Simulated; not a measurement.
**Nb(100) / 5.25 Å vacuum / Nb(100) under bias**

How does Nb(100) / 5.25 Å vacuum / Nb(100) conduct as the bias rises, and where does the voltage fall?

Program: an electronic-structure code. Level of theory: plane-wave DFT, PBE, PAW files; density and current solved under bias between two reservoirs (Landauer), atoms on ideal sites; PAW set soft_1, in the first sound run; inputs show where later runs differ. Results are calculated unless marked as measured.

## (1) The structure

The cell holds 30 atoms: 30 Nb. Cell: a = 3.306 Å, b = 3.306 Å, c = 65.538 Å, α = 90.0°, β = 90.0°, γ = 90.0°. It derives from Nb. Regions: left lead, 15 atoms (15 Nb); right lead, 15 atoms (15 Nb). Vacuum lies along c.

## (2) Current against voltage

The density is solved on a 6×6 mesh with one point along the slab's normal, since vacuum closes the cell; the transmission takes a finer 14×14 mesh, because tunnelling weighs small parts of the zone. The current is taken at 300 K, and the energy step of 0.036 eV resolves that Fermi function; the density is filled with the wider smearing of 0.1 eV, which the coarser mesh needs. The outer part of each lead acts as a reservoir.

Input file input.yaml:

```yaml
crystal:
  lattice:
    - [3.3063, 0.0, 0.0]
    - [0.0, 3.3063, 0.0]
    - [0.0, 0.0, 65.5382]
  atoms:
    - { symbol: Nb, position: [0.0, 0.0, 0.106807938] }
    - { symbol: Nb, position: [0.5, 0.5, 0.1320321583] }
    - { symbol: Nb, position: [0.0, 0.0, 0.1572563787] }
    - { symbol: Nb, position: [0.5, 0.5, 0.1824805991] }
    - { symbol: Nb, position: [0.0, 0.0, 0.2077048195] }
    - { symbol: Nb, position: [0.5, 0.5, 0.2329290399] }
    - { symbol: Nb, position: [0.0, 0.0, 0.2581532602] }
    - { symbol: Nb, position: [0.5, 0.5, 0.2833774806] }
    - { symbol: Nb, position: [0.0, 0.0, 0.308601701] }
    - { symbol: Nb, position: [0.5, 0.5, 0.3338259214] }
    - { symbol: Nb, position: [0.0, 0.0, 0.3590501417] }
    - { symbol: Nb, position: [0.5, 0.5, 0.3842743621] }
    - { symbol: Nb, position: [0.0, 0.0, 0.4094985825] }
    - { symbol: Nb, position: [0.5, 0.5, 0.4347228029] }
    - { symbol: Nb, position: [0.0, 0.0, 0.4599470233] }
    - { symbol: Nb, position: [0.0, 0.0, 0.5400529767] }
    - { symbol: Nb, position: [0.5, 0.5, 0.5652771971] }
    - { symbol: Nb, position: [0.0, 0.0, 0.5905014175] }
    - { symbol: Nb, position: [0.5, 0.5, 0.6157256379] }
    - { symbol: Nb, position: [0.0, 0.0, 0.6409498583] }
    - { symbol: Nb, position: [0.5, 0.5, 0.6661740786] }
    - { symbol: Nb, position: [0.0, 0.0, 0.691398299] }
    - { symbol: Nb, position: [0.5, 0.5, 0.7166225194] }
    - { symbol: Nb, position: [0.0, 0.0, 0.7418467398] }
    - { symbol: Nb, position: [0.5, 0.5, 0.7670709601] }
    - { symbol: Nb, position: [0.0, 0.0, 0.7922951805] }
    - { symbol: Nb, position: [0.5, 0.5, 0.8175194009] }
    - { symbol: Nb, position: [0.0, 0.0, 0.8427436213] }
    - { symbol: Nb, position: [0.5, 0.5, 0.8679678417] }
    - { symbol: Nb, position: [0.0, 0.0, 0.893192062] }
kpoints:
  mp_grid: { grid: [6, 6, 1] }
hamiltonian:
  xc: pbe
  pseudopotentials: { kind: paw, paw: { folder: soft_1 } }
scf:
  occupations: { method: fermi_dirac, width: 0.1 }
  max_iter: 80
output:
  current_voltage:
    leads: [[6, 8], [21, 23]]
    bias: [0.3, 0.6, 1.0, 1.5, 2.0]
    kmesh: [14, 14]
    de: 0.036
    electrode_ends: [14, 15]
  write_potential: true
  write_density: true
  volumetric_format: npy
  elf: true
```

Started as:

```sh
> dft run input.yaml --threads 4 --pin off --max-ram 15360MiB --backend cpu --events-out ev --progress --plain --runs-dir out
```

Numbers of over 12 decimals in the logs are rounded to 6 here.

The log of the run:

```text
Engine: dft, aarch64-unknown-linux-gnu
Pseudopotentials: kind: paw
Pseudopotential: Nb, paw, valence charge 13, recommended cutoff 420 eV (normal), soft_1/Nb.paw
Functional definition: PBE
  parameter kappa = 0.804
  parameter beta = 0.066725
  exchange = pbe_x(kappa = kappa, mu = beta*pi^2/3)
  correlation = pbe_c(beta = beta)
Crystal: 30 atoms, lattice volume = 716.439 Å³
Basis set: ecut = 420 eV, 14139 PW (Γ)
Bands: 234, of which v1, the nominal top of the filled ones, is band 195 counted from 1 (194 counted from 0)
Symmetry: 16 space group operations
Space group: P4/mmm (ITA 123), of the structure as read, at distance tolerance 8.9e-5 Å
k-points: 10 of 36
Non-local potential: Nb, projectors of the file, l = 0: 3, l = 1: 2, l = 2: 2, l = 3: 1
PAW form: soft (Blöchl's): semilocal exchange-correlation on the pseudo side does not see the compensation charge
PAW one-centre angular grid: Nb, 590 points (default); XC on 64 Gauss nodes
Initial density: superposition of atomic densities (neutral atoms: chi_scale 0, normalization atom)
Initial wavefunctions: pseudopotential atomic-orbital guess
Functional: x = pbe(κ = 0.804, μ = 0.219515), c = pbe(β = 0.066725)
SCF iter   1: F=—  HF=-136589.698115 eV  |F-HF|=—  |Δ(HF+E_count)|=         —  Δρ=7.89e-2  dr2=8.07e2  ethr=3.10e-3  ⟨swp⟩=7.7  Hψ=10414  notcnv=0  defer=5
preconditioner: auto → LDOS  [metal: Δε(μ)=0.003 eV  Ē_g=3.877 eV  σ=0.100 eV  W_gap=0.01  n_scr=182 (ndim 8)  ℏωp=17.0 eV  f_vac=0.194  D(μ)=29.21/eV (n_scr^D=256)  β→1.0]
SCF iter   2: F=—  HF=-136582.654027 eV  |F-HF|=—  |Δ(HF+E_count)|=    7.04e0  Δρ=8.71e-2  dr2=2.12e3  ethr=3.10e-3  ⟨swp⟩=12.4  Hψ=13460  notcnv=0  defer=54  recentre
SCF iter   3: F=—  HF=-136569.390740 eV  |F-HF|=—  |Δ(HF+E_count)|=    1.33e1  Δρ=4.16e-2  dr2=3.19e2  ethr=3.10e-3  ⟨swp⟩=8.9  Hψ=9460  notcnv=0  defer=14
SCF iter   4: F=—  HF=-136563.653667 eV  |F-HF|=—  |Δ(HF+E_count)|=    5.74e0  Δρ=6.82e-3  dr2=1.47e1  ethr=3.10e-3  ⟨swp⟩=6.2  Hψ=5463  notcnv=0  defer=34
SCF iter   5: F=—  HF=-136563.424766 eV  |F-HF|=—  |Δ(HF+E_count)|=   2.29e-1  Δρ=2.57e-3  dr2=4.65e-1  ethr=3.10e-3  ⟨swp⟩=3.1  Hψ=3418  notcnv=0  defer=10
SCF iter   6: F=—  HF=-136563.401251 eV  |F-HF|=—  |Δ(HF+E_count)|=   2.35e-2  Δρ=1.08e-3  dr2=4.88e-1  ethr=1.19e-4  ⟨swp⟩=3.0  Hψ=3606  notcnv=0  defer=9
SCF iter   7: F=—  HF=-136563.398291 eV  |F-HF|=—  |Δ(HF+E_count)|=   2.96e-3  Δρ=5.76e-4  dr2=1.10e-1  ethr=1.19e-4  ⟨swp⟩=1.8  Hψ=2661  notcnv=0  defer=9
SCF iter   8: F=—  HF=-136563.396391 eV  |F-HF|=—  |Δ(HF+E_count)|=   1.90e-3  Δρ=1.33e-4  dr2=6.59e-3  ethr=2.81e-5  ⟨swp⟩=2.0  Hψ=2661  notcnv=0  defer=9
SCF iter   9: F=—  HF=-136563.396261 eV  |F-HF|=—  |Δ(HF+E_count)|=   1.30e-4  Δρ=5.43e-5  dr2=1.44e-4  ethr=1.69e-6  ⟨swp⟩=2.0  Hψ=3157  notcnv=0  defer=9
SCF iter  10: F=—  HF=-136563.396346 eV  |F-HF|=—  |Δ(HF+E_count)|=   8.48e-5  Δρ=2.56e-5  dr2=1.25e-4  ethr=3.69e-8  ⟨swp⟩=3.3  Hψ=4390  notcnv=0  defer=9
SCF iter  11: F=—  HF=-136563.396344 eV  |F-HF|=—  |Δ(HF+E_count)|=   1.87e-6  Δρ=1.05e-5  dr2=1.34e-5  ethr=3.21e-8  ⟨swp⟩=1.5  Hψ=2429  notcnv=0  defer=9
SCF iter  12: F=—  HF=-136563.396780 eV  |F-HF|=—  |Δ(HF+E_count)|=   4.36e-4  Δρ=2.59e-6  dr2=3.60e-7  ethr=3.44e-9  ⟨swp⟩=2.1  Hψ=2597  notcnv=0  defer=9
SCF iter  13: F=-136563.396780 eV  HF=-136563.396780 eV  |F-HF|=3.66e-8  |Δ(HF+E_count)|=   3.13e-8  Δρ=1.29e-6  dr2=4.39e-8  ethr=2.56e-11  ⟨swp⟩=24.5  Hψ=9462  notcnv=0
SCF 1 converged in 13 iterations: F = -136563.396780 eV  dr2 = 4.39e-8
  greatest PAW one-centre occupation: 0.998 electrons in one spin orbital (limit 2), on the Nb atom at site 16 (counted from 0), in its partial waves of l = 0
bias +0 V, iteration  1: dr2 2.07e-1 eV, mean Fermi level 12.6792 eV
bias +0 V, iteration  2: dr2 1.41e-3 eV, mean Fermi level 12.6786 eV
bias +0 V, iteration  3: dr2 2.77e-4 eV, mean Fermi level 12.6795 eV
bias +0 V, iteration  4: dr2 3.42e-5 eV, mean Fermi level 12.6795 eV
bias +0 V, iteration  5: dr2 3.02e-6 eV, mean Fermi level 12.6795 eV
bias +0 V, iteration  6: dr2 1.06e-7 eV, mean Fermi level 12.6795 eV
bias +0 V, iteration  7: dr2 6.17e-9 eV, mean Fermi level 12.6796 eV
bias +0.3 V, iteration  1: dr2 4.95e2 eV, mean Fermi level 12.6836 eV
bias +0.3 V, iteration  2: dr2 1.30e1 eV, mean Fermi level 12.6759 eV
bias +0.3 V, iteration  3: dr2 2.33e-1 eV, mean Fermi level 12.6786 eV
bias +0.3 V, iteration  4: dr2 2.54e-3 eV, mean Fermi level 12.6781 eV
bias +0.3 V, iteration  5: dr2 8.10e-5 eV, mean Fermi level 12.6781 eV
bias +0.3 V, iteration  6: dr2 1.02e-5 eV, mean Fermi level 12.6779 eV
bias +0.3 V, iteration  7: dr2 4.95e-7 eV, mean Fermi level 12.6779 eV
bias +0.3 V, iteration  8: dr2 4.44e-8 eV, mean Fermi level 12.6779 eV
bias +0.6 V, iteration  1: dr2 9.96e-2 eV, mean Fermi level 12.6763 eV
bias +0.6 V, iteration  2: dr2 1.54e-2 eV, mean Fermi level 12.6762 eV
bias +0.6 V, iteration  3: dr2 1.61e-3 eV, mean Fermi level 12.6763 eV
bias +0.6 V, iteration  4: dr2 8.65e-4 eV, mean Fermi level 12.6763 eV
bias +0.6 V, iteration  5: dr2 1.02e-5 eV, mean Fermi level 12.6763 eV
bias +0.6 V, iteration  6: dr2 1.09e-6 eV, mean Fermi level 12.6763 eV
bias +0.6 V, iteration  7: dr2 6.67e-7 eV, mean Fermi level 12.6763 eV
bias +0.6 V, iteration  8: dr2 2.14e-8 eV, mean Fermi level 12.6763 eV
bias +1 V, iteration  1: dr2 9.26e-2 eV, mean Fermi level 12.6741 eV
bias +1 V, iteration  2: dr2 3.10e-2 eV, mean Fermi level 12.6741 eV
bias +1 V, iteration  3: dr2 4.58e-3 eV, mean Fermi level 12.6742 eV
bias +1 V, iteration  4: dr2 1.06e-3 eV, mean Fermi level 12.6743 eV
bias +1 V, iteration  5: dr2 4.80e-5 eV, mean Fermi level 12.6743 eV
bias +1 V, iteration  6: dr2 5.84e-6 eV, mean Fermi level 12.6743 eV
bias +1 V, iteration  7: dr2 7.09e-7 eV, mean Fermi level 12.6743 eV
bias +1 V, iteration  8: dr2 2.65e-7 eV, mean Fermi level 12.6743 eV
bias +1 V, iteration  9: dr2 3.53e-9 eV, mean Fermi level 12.6743 eV
bias +1.5 V, iteration  1: dr2 1.44e0 eV, mean Fermi level 12.6764 eV
bias +1.5 V, iteration  2: dr2 6.72e-1 eV, mean Fermi level 12.6781 eV
bias +1.5 V, iteration  3: dr2 2.10e-1 eV, mean Fermi level 12.6778 eV
bias +1.5 V, iteration  4: dr2 4.49e-2 eV, mean Fermi level 12.6782 eV
bias +1.5 V, iteration  5: dr2 3.28e-3 eV, mean Fermi level 12.6783 eV
bias +1.5 V, iteration  6: dr2 2.86e-4 eV, mean Fermi level 12.6784 eV
bias +1.5 V, iteration  7: dr2 9.78e-5 eV, mean Fermi level 12.6783 eV
bias +1.5 V, iteration  8: dr2 7.45e-6 eV, mean Fermi level 12.6783 eV
[...]
bias +2 V, iteration  1: dr2 6.65e-1 eV, mean Fermi level 12.6819 eV
bias +2 V, iteration  2: dr2 3.83e-1 eV, mean Fermi level 12.6807 eV
bias +2 V, iteration  3: dr2 1.65e-1 eV, mean Fermi level 12.6797 eV
bias +2 V, iteration  4: dr2 8.52e-3 eV, mean Fermi level 12.6799 eV
bias +2 V, iteration  5: dr2 3.34e-3 eV, mean Fermi level 12.6792 eV
bias +2 V, iteration  6: dr2 2.58e-4 eV, mean Fermi level 12.6790 eV
bias +2 V, iteration  7: dr2 1.79e-5 eV, mean Fermi level 12.6791 eV
bias +2 V, iteration  8: dr2 1.04e-5 eV, mean Fermi level 12.6791 eV
bias +2 V, iteration  9: dr2 2.54e-6 eV, mean Fermi level 12.6790 eV
bias +2 V, iteration 10: dr2 2.37e-7 eV, mean Fermi level 12.6790 eV
bias +2 V, iteration 11: dr2 1.21e-7 eV, mean Fermi level 12.6790 eV
bias +2 V, iteration 12: dr2 4.19e-8 eV, mean Fermi level 12.6790 eV
transmission: 149 of 1476 steps passed
transmission: 297 of 1476 steps passed
[...]
transmission: 1584 of 1584 steps passed
WARN: The output density's exchange-correlation potential varies sharply where the density is thin. Do not read a vacuum level from v_tot or v_xc, or from such a field of the output density. On a cell that repeats whose density bears no net charge and no dipole along the vacuum's axis use v_es (v_loc + v_h of the components); under efield.dipole_correction with no amplitude use v_es + v_field, which holds any externa [...]
SCF converged after 13 iterations
Free energy (F): -136563.396780 eV
Harris-Foulkes:  -136563.396780 eV  (|F-HF|=3.66e-8)
Internal energy: -136562.083305 eV  (E = F + TS)
E sigma→0 (E₀):  -136562.740043 eV
Entropy (-TS):   -1.313476 eV (-43.783 meV/atom)
Fermi energy:    12.674615 eV
--- Per-component energies (eV) ---
  E_band       = -4054.475310
  E_kinetic    = 11174.332907
  E_local      = -407873.821612  (includes V_loc(G=0)·N_el)
  E_nonlocal   = 2853.158530
  E_hartree    = 199665.201665
  E_xc         = -4960.629437
  E_vxc        = -6004.406135  (∫ρ·V_xc dr)
  E_paw        = -92466.617217  (= ΣΔE_a)
  E_vpaw       = -3534.011659  (= ΣTr[D̂ρ^β])
  E_aug_tail   = 0.001222  (compensation charges beyond the density's cutoff)
  E_ewald      = 155046.290636
  E_smearing   = -1.313476  (= −TS)
  E_closure    = 0.000000  (closes the sum)
  Σ components = -136563.396780   (vs F -136563.396780, Δ=0.00e0)
--- Band table (eV; the first three rows and the last of 10) ---
  k-point 0: bands = [... 191 lower, 13.0032, 13.0032, 13.0331, 13.0331, 13.0989, 13.0989, 13.0998, 13.0998, ... 35 higher]
  k-point 1: bands = [... 191 lower, 12.7335, 12.7340, 12.7770, 12.8176, 12.8651, 12.9237, 12.9350, 13.0296, ... 35 higher]
  k-point 2: bands = [... 191 lower, 12.8115, 12.8817, 12.8822, 12.8905, 12.9194, 12.9194, 12.9242, 13.0283, ... 35 higher]
  k-point 9: bands = [... 191 lower, 12.8673, 12.8759, 12.8759, 13.4309, 13.4309, 13.4419, 13.4419, 14.0248, ... 35 higher]
--- Current–voltage curve ---
  leads      : [6, 8] from 7.00 to 30.14 and [21, 23] from 35.39 to 58.54 Å, reservoirs outside 21.73 and 43.81
  electrodes : end at 30.14 and 35.39 Å
  density    : 439 bands, filled at a thermal energy of 1.000e-1 eV; current at 300 K
  bias (V)   current (A)   every other point   every other energy   edges, levels   drop (V)   electrons moved   misfit (meV)   iterations
        +0      0.0000e0            0.0000e0             0.0000e0        0.0000e0     +0.000            0.00e0           56.6   7
      +0.3     4.7044e-6           2.8762e-6            4.7239e-6       3.7783e-8     +0.280           3.66e-3           61.0   8
      +0.6     6.9281e-6           5.3446e-6            6.9218e-6       1.5510e-8     +0.570           6.56e-3           66.8   8
        +1     8.9427e-6           7.3321e-6            8.9320e-6       9.2365e-8     +0.950           1.04e-2           67.6   9
      +1.5     1.0769e-5           9.8763e-6            1.0702e-5       1.7622e-7     +1.433           2.31e-2           81.7   11
        +2     1.1593e-5           1.1991e-5            1.1514e-5       5.9736e-7     +1.911           2.73e-2           96.5   12
  At 0 V the conductance is 1.5911e-5 S, 1.4555e14 S/m².
```

Elapsed: 59 min, on 4 threads of Arm Neoverse V1, shared host; peak memory 8.7 GiB; 3.5 h of CPU time.

Numbers from this step:

```yaml
free_energy: -136563.3968 eV
energy_at_zero_smearing: -136562.7400 eV
fermi_energy: 12.67 eV
conductance_at_0_v: 1.46e14 S/m²
conductance_at_0_v_per_cell: 0.2054 G₀
current_at_0p3_v: 4.70e-6 A
voltage_drop_at_0p3_v: 0.2802 V
current_at_0p6_v: 6.93e-6 A
voltage_drop_at_0p6_v: 0.5697 V
current_at_1_v: 8.94e-6 A
voltage_drop_at_1_v: 0.9497 V
current_at_1p5_v: 1.08e-5 A
voltage_drop_at_1p5_v: 1.433 V
current_at_2_v: 1.16e-5 A
voltage_drop_at_2_v: 1.911 V
cell_area: 10.93 Å²
```

Cell area 10.932 Å². Current through one cell, I against bias:

```csv
bias (V),"current through one cell, I (μA)"
0.000,0
0.300,4.70
0.600,6.93
1.000,8.94
1.500,10.8
2.000,11.6
```

Curves for up to five of the biases; the window between the two Fermi levels is ±V/2. The transmission per spin, zone mean by energy, zero at the mean Fermi level; read off at these points:

```csv
energy (eV),0 V,0.3 V,0.6 V,1.5 V,2 V
-1.20,-,-,-,-,0.0175
-1.00,-,-,-,0.0227,0.00987
-0.80,-,-,-,0.0245,0.0176
-0.60,-,-,-,0.0450,0.0277
-0.40,-,0.155,0.121,0.0888,0.0337
-0.20,0.160,0.123,0.106,0.0834,0.0379
0.00,0.200,0.199,0.192,0.120,0.0890
0.04,0.222,0.218,0.198,0.0874,0.0935
0.11,0.272,0.276,0.183,0.0860,0.0833
0.14,0.324,0.224,0.159,0.0863,0.106
0.20,0.321,0.204,0.141,0.0797,0.101
0.25,0.346,0.179,0.149,0.0838,0.0751
0.40,-,0.230,0.155,0.110,0.0930
0.43,-,0.213,0.186,0.143,0.0849
0.60,-,-,-,0.141,0.0898
0.80,-,-,-,0.117,0.154
0.90,-,-,-,0.163,0.193
1.00,-,-,-,0.0916,0.211
1.20,-,-,-,-,0.149
```

Open channels of the leads at 0 V, zone mean against energy, zero at the Fermi level:

```csv
energy (eV),channels left,channels right
-0.288,3.34,3.34
-0.252,3.38,3.38
-0.216,3.18,3.18
-0.180,3.06,3.06
-0.144,2.89,2.89
-0.108,2.87,2.87
-0.072,2.85,2.85
-0.036,2.83,2.83
0.000,2.71,2.71
0.036,2.61,2.61
0.072,2.57,2.57
0.108,2.48,2.48
0.144,2.32,2.32
0.180,2.16,2.16
0.216,1.97,1.97
0.252,1.93,1.93
0.288,1.73,1.73
```

The Hartree potential energy less that at 0 V, planar mean by z:

```csv
z (Å),0.3 V (eV),0.6 V (eV),1 V (eV),1.5 V (eV),2 V (eV)
0.0,-0.00201,-0.00216,-0.00143,0.00663,0.0143
2.5,0.0784,0.158,0.266,0.407,0.549
5.0,0.147,0.294,0.491,0.744,0.994
7.5,0.148,0.296,0.494,0.748,0.998
10.0,0.148,0.296,0.494,0.748,0.998
12.5,0.148,0.295,0.493,0.746,0.996
15.0,0.147,0.293,0.489,0.742,0.991
17.5,0.142,0.288,0.480,0.731,0.975
20.0,0.138,0.281,0.466,0.717,0.958
22.5,0.139,0.282,0.467,0.706,0.936
25.0,0.141,0.284,0.470,0.704,0.925
27.5,0.132,0.269,0.452,0.672,0.889
30.0,0.125,0.242,0.421,0.678,0.897
32.5,0.0268,0.0508,0.0598,0.0527,0.125
35.0,-0.102,-0.192,-0.288,-0.544,-0.814
37.5,-0.121,-0.241,-0.396,-0.621,-0.824
40.0,-0.143,-0.291,-0.488,-0.730,-0.967
42.5,-0.139,-0.284,-0.481,-0.726,-0.975
45.0,-0.145,-0.293,-0.492,-0.737,-0.980
47.5,-0.148,-0.296,-0.494,-0.740,-0.983
50.0,-0.149,-0.299,-0.497,-0.743,-0.990
52.5,-0.151,-0.302,-0.503,-0.748,-0.997
55.0,-0.151,-0.302,-0.504,-0.750,-0.999
57.5,-0.151,-0.302,-0.505,-0.751,-1.000
60.0,-0.156,-0.311,-0.517,-0.768,-1.02
62.5,-0.0995,-0.197,-0.325,-0.479,-0.634
65.0,-0.0194,-0.0368,-0.0591,-0.0799,-0.101
```

ELF in the ca plane at fractional y = 0.000, with atoms of Nb within 0.2 Å of it. It is the smooth field of the valence electrons, not physical close to the nuclei.

Ten even steps from '0' (0.00) to '9' (0.73), each cell a mean:
```
26968833425967933524977942544977962110000000
34788535643788634643688634653689831110000000
53333346653333346654333345664344211111000000
65433565555433465566433465556643222221000000
66544665556544565556544565557754322221000000
54322356654322356665322356665432212211000000
43566435643466435653466435663467521111000000
25999734534999833534899833644899951110000000
26836933425935942425944942535953972100000000
```
Columns run along c (16.0 Å, from fractional 0.73 to 0.97 of the cell), rows up along a (3.3 Å). Atoms in or near the plane, at fractional coordinates: Nb at (0.74, 0.00), Nb at (0.79, 0.00), Nb at (0.84, 0.00), Nb at (0.89, 0.00).

Valence density in the ca plane at fractional y = 0.000, with atoms of Nb within 0.2 Å of it. It is the smooth field of the valence electrons, not physical close to the nuclei.

Ten even steps from '0' (0.0 e/Å³) to '9' (5.0 e/Å³), each cell a mean:
```
02799410001799510001699610001699710000000000
01354200001354200000255200000255200000000000
00011000000011000000011000000011000000000000
00000000000000000000000000000000000000000000
00000000000000000000000000000000000000000000
00000000000000000000000000000000000000000000
00122100000122100000122100000122100000000000
01587300001587410001488410001488510000000000
03899510002899610002799610001799820000000000
```
Columns run along c (16.0 Å, from fractional 0.73 to 0.97 of the cell), rows up along a (3.3 Å). Atoms in or near the plane, at fractional coordinates: Nb at (0.74, 0.00), Nb at (0.79, 0.00), Nb at (0.84, 0.00), Nb at (0.89, 0.00).

Electrostatic potential energy in the ca plane at fractional y = 0.000, with atoms of Nb within 0.2 Å of it. With pseudopotentials it is smooth inside the atoms' cores, unlike the true potential.

Ten even steps from '0' (-57 eV) to '9' (16 eV), each cell a mean:
```
85100379986200379996200279997200268999999999
97533689998533689998533589998533589999999999
99877899999877899999877899999877899999999999
99999999999999999999999999999999999999999999
99999999999999999999999999999999999999999999
99988999999988999999988999999988899999999999
98655799998655799998755789998755689999999999
96311489997311479997311479997411378999999999
85100379985100269986100269996200168999999999
```
Columns run along c (16.0 Å, from fractional 0.73 to 0.97 of the cell; values clipped at the 3rd and 97th percentile), rows up along a (3.3 Å). Atoms in or near the plane, at fractional coordinates: Nb at (0.74, 0.00), Nb at (0.79, 0.00), Nb at (0.84, 0.00), Nb at (0.89, 0.00).

The biased cycles converged, and the potential of a lead differs from one period to the next by at most 97 meV, more than the few hundredths of an eV wanted.

By hand: at 2 V the transmission averages 0.0740 per spin between −V/2 and V/2, so I ≈ G0 T V = 7.748×10⁻⁵ S × 0.0740 × 2 V = 1.1e-5 A, against 1.2e-5 A from the program's sum.

## (3) Slope of the curve

This step: plane-wave DFT, PBE, PAW files; density and current solved under bias between two reservoirs (Landauer), differences of the sweep; PAW set soft_1.

Table of dI/dV by differences by bias:

```csv
bias (V),dI/dV by differences (G0 a cell)
0.150,0.202
0.450,0.0957
0.800,0.0650
1.250,0.0471
1.750,0.0213
```

[end of part 1 of 2]

[Logs are printed without paths, hosts, clocks, repeated set-up lines and the standing remarks that a program may print on its own settings, such as how far it seeks lower states.]

[Hosts, paths, dates, database ids (printed as entryN), source tags and the programs' standing remarks are cut or masked in the printed files.]
